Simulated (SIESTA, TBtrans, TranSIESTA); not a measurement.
# Current through a stretched Zr chain at 0.5 V, estimated from its zero-bias transmission

A self-consistent transport calculation has to be repeated at every bias, whereas the zero-bias transmission is computed once. For a zirconium chain with one bond drawn out by 1.2 Å, I want to know which way of reusing that one curve comes nearer to the self-consistent current at 0.5 V: holding $T(E)$ rigid, or letting the two halves slide with their leads.

## Two ways to carry T(E) to finite bias

I start from Landauer's formula, with $T$ counted per spin:

$$I=\frac{2e}{h}\int T(E,V)\,[f_L(E)-f_R(E)]\,dE .$$

This takes transport as coherent and elastic. I set the temperature to zero, so the Fermi functions cut out the window from $-eV/2$ to $+eV/2$, with energies measured from the mean of the two chemical potentials. With $G_0=2e^2/h$ and $\bar T$ the mean transmission in the window,

$$I=G_0\,\bar T\,V .$$

The rigid estimate puts $T(E,0)$ into this mean. That would suit a level sitting in the middle of the voltage drop, which a symmetric bias leaves where it is.

For the sliding estimate I treat the long bond as a weak link with one dominant channel:

$$T(E)\propto |t'|^2\rho_L(E)\,\rho_R(E).$$

Here $t'$ is the coupling across the bond and $\rho_L,\rho_R$ are the densities of states at the two ends. Left-right symmetry makes both densities proportional to $\sqrt{T(E)}$ at zero bias. If the whole voltage drops at the link, the left end moves up by $eV/2$ and the right end down by as much. Taking $t'$ as constant, I get

$$T(E,V)=\sqrt{T(E-eV/2)\,T(E+eV/2)} .$$

Filled states of one end are now paired with empty states of the other, so the zero-bias curve is needed from $-eV$ to $+eV$. As $V\to0$ both estimates return $G_0T(0)V$, as they must at zero temperature.

| quantity | symbol | value | unit | origin |
| --- | --- | --- | --- | --- |
| size of the bias | $V$ | 0.5 | V | chosen condition |
| zero-bias transmission per spin at −0.500 eV from the Fermi level | $T_0$ | 1.250 | – | computed [1] |
| zero-bias transmission per spin at −0.375 eV from the Fermi level | $T_1$ | 1.286 | – | computed [1] |
| zero-bias transmission per spin at −0.250 eV from the Fermi level | $T_2$ | 1.315 | – | computed [1] |
| zero-bias transmission per spin at −0.125 eV from the Fermi level | $T_3$ | 1.336 | – | computed [1] |
| zero-bias transmission per spin at +0.000 eV from the Fermi level | $T_4$ | 1.439 | – | computed [1] |
| zero-bias transmission per spin at +0.125 eV from the Fermi level | $T_5$ | 1.963 | – | computed [1] |
| zero-bias transmission per spin at +0.250 eV from the Fermi level | $T_6$ | 1.621 | – | computed [1] |
| zero-bias transmission per spin at +0.375 eV from the Fermi level | $T_7$ | 1.483 | – | computed [1] |
| zero-bias transmission per spin at +0.500 eV from the Fermi level | $T_8$ | 1.428 | – | computed [1] |
| band edges of the lead in the range that matters, with its channels per spin below and above | $\text{edges}$ | −0.01 eV: 4 to 6 | – | computed [1] |
| level of the transmission function | $\text{level}$ | PBEsol, DZP atomic-orbital basis | – | computed [1] |

[1] Computed: TBtrans 5.4.2, PBEsol, numerical atomic orbitals (DZP), PseudoDojo norm-conserving files converted to PSML; open system by non-equilibrium Green functions.

Constants: $G_0$ = 7.7481×10⁻⁵ S.

## The sliding halves

The five window points lie at −0.250, −0.125, 0, 0.125 and 0.250 eV. Each takes one value of $T$ from 0.25 eV below it and one from 0.25 eV above:

$$C_1=\sqrt{T_0T_4}=\sqrt{1.250\times1.439}=1.341$$

$$C_2=\sqrt{T_1T_5}=\sqrt{1.286\times1.963}=1.589$$

$$C_3=\sqrt{T_2T_6}=\sqrt{1.315\times1.621}=1.460$$

$$C_4=\sqrt{T_3T_7}=\sqrt{1.336\times1.483}=1.408$$

$$C_5=\sqrt{T_4T_8}=\sqrt{1.439\times1.428}=1.433$$

Simpson's rule, divided by the width of the window, gives the mean:

$$\bar C=\frac{1.341+4\times1.589+2\times1.460+4\times1.408+1.433}{12}=1.474$$

$$I_{\text{slide}}=G_0\bar C V=7.7481\times10^{-5}\ \text{S}\times1.474\times0.5\ \text{V}=5.71\times10^{-5}\ \text{A}=57.1\ \mu\text{A}$$

## The rigid curve

The same rule on the unshifted values gives

$$\bar T=\frac{1.315+4\times1.336+2\times1.439+4\times1.963+1.621}{12}=1.584$$

$$I_{\text{rigid}}=G_0\bar T V=7.7481\times10^{-5}\ \text{S}\times1.584\times0.5\ \text{V}=6.14\times10^{-5}\ \text{A}=61.4\ \mu\text{A}$$

The grid is coarse for the peak just above the Fermi level. A change of 0.1 in $T_5$ would move the rigid mean by about 2 % and the sliding mean by about 1 %.

| quantity | estimate | reference | unit | estimate less reference |
| --- | --- | --- | --- | --- |
| current, sliding halves | 57.1 | 52.0 (a) | µA | +5.1 (+9.8 %) |
| current, rigid transmission | 61.4 | 52.0 (a) | µA | +9.40 (+18.1 %) |

(a) Full calculation, as in [1].

The sliding estimate is the nearer one, with about half the error of the rigid one. Both are too high. The reference is itself a calculation, with density and potential made self-consistent at this bias and the same functional and basis as the zero-bias curve. It has its electrons at room temperature, while both estimates use the sharp window of zero temperature. To see how much that matters, I put the transmission under bias, tabulated in the next section, through the same sharp window. The mean is (1.30 + 4 × 1.32 + 2 × 1.33 + 4 × 1.34 + 1.41) / 12 = 1.334. At a fixed bias the current goes with the mean, so the sliding estimate can be scaled to give the current in µA: 57.1 × 1.334 / 1.474 = 51.7. That is close to 52.0, so the misses come almost wholly from the estimated transmission and hardly from the temperature.

## Where the missing current went

The sum $T$ exceeds 1, so more than one channel conducts and my single-channel assumption cannot hold. The lead's band edge shows what this costs. At −0.01 eV the number of channels rises from 4 to 6, and the peak in $T(E)$ stands just above that edge. I therefore assign the peak to the new pair of channels.

Under bias the edge at −0.01 eV shifts by $eV/2=0.25$ eV, up to about 0.24 eV in one lead and down to about −0.26 eV in the other. The pair is open on both sides only above 0.24 eV, at the very top of the window. Below that, its electrons find no matching channel across the link, provided the pair does not mix with the other four.

My square root misses this blocking because it acts on the total. Let the four old channels contribute $a_1$ at the lower energy and $a_2$ at the upper one, where the pair adds $b_2$. Treated separately, the groups give $\sqrt{a_1a_2}$, since the pair's product is zero. The total gives $\sqrt{a_1(a_2+b_2)}$, which is always larger.

transmission in the bias window at zero bias and in the run under bias (belongs to the reference; energies from the mean of the two chemical potentials) (computed: TBtrans 5.4.2, PBEsol, numerical atomic orbitals (DZP), PseudoDojo norm-conserving files converted to PSML; open system by non-equilibrium Green functions):

| E (eV) | T, zero bias | T, under bias |
| --- | --- | --- |
| −0.250 | 1.31 | 1.30 |
| −0.125 | 1.34 | 1.32 |
| 0 | 1.44 | 1.33 |
| 0.125 | 1.96 | 1.34 |
| 0.250 | 1.62 | 1.41 |

The run under bias bears this out. The peak has gone, $T$ stays between 1.30 and 1.34 up to 0.125 eV, and it rises to 1.41 only at 0.250 eV, just past the shifted edge. The sliding estimate had moved the peak to −0.125 eV, where it gives 1.589 against 1.32. If the four old channels go on transmitting roughly 1.3 in all, as they do at zero bias just below the edge, the mean without the pair is about a tenth below $\bar C$, and that is the size of the miss. All this fits a structure that belongs to the leads, but one that the bias switches off instead of merely shifting.

## Range of use

**Coupling.** The sliding formula holds for one channel through a link with $T\ll1$. With several channels it should be applied to each symmetry separately. For a strong bond, multiple reflection and a voltage drop spread along the chain call for the self-consistent calculation. A resonance inside the junction that stays at mid-drop favours the rigid curve.

**Bias.** The two estimates merge while $T(E)$ varies little over the energies they sample. Here the edge lies so near the Fermi level that, at zero temperature, a few hundredths of a volt already matter. At large bias, the changing barrier and the charging of the junction take over.

**Temperature.** At 0.5 V, room temperature blurs only the two ends of the window, and the sharp window serves well. Near zero bias it does not. There the thermal spread of the electrons, several $k_BT$ wide, is itself the window, and at room temperature it is comparable with the roughly 0.1 eV over which $T(E)$ changes here. It reaches into the peak just above the Fermi level, and the computed room-temperature conductance lies clearly above $G_0T(0)$. At low bias, then, the full Fermi functions belong in the integral even at room temperature. Strong coupling to vibrations would require inelastic transport.

**This junction.** An error of 0.1 eV in the edge position, quite possible with this type of functional, could open the pair in the top fifth of the window. Magnetic moments would split the edge by spin. The blocking also relies on chain leads with few, narrow bands; bulk electrodes would blur it. I trust the ranking for this unrelaxed model, but I would not carry the current over to a real zirconium contact.

Wall times in the study that this comes from, which may hold more runs than are used here (PBEsol, Zr, k-mesh 1×1×2, basis DZP, transverse mesh 1×1), all on 4 MPI ranks of Arm Neoverse V2, shared host:

| program | run | atoms | runs | wall time |
| --- | --- | --- | --- | --- |
| SIESTA | SCF | 3 | 6 | 3.8 to 3.9 s each |
| TranSIESTA | SCF | 10 | 12 | 17 to 36 s each |
| TBtrans | transmission | 10 | 2 | 1.5 s each |

Each time is that of one step. Some steps read the files of earlier runs, which need not all be listed here.
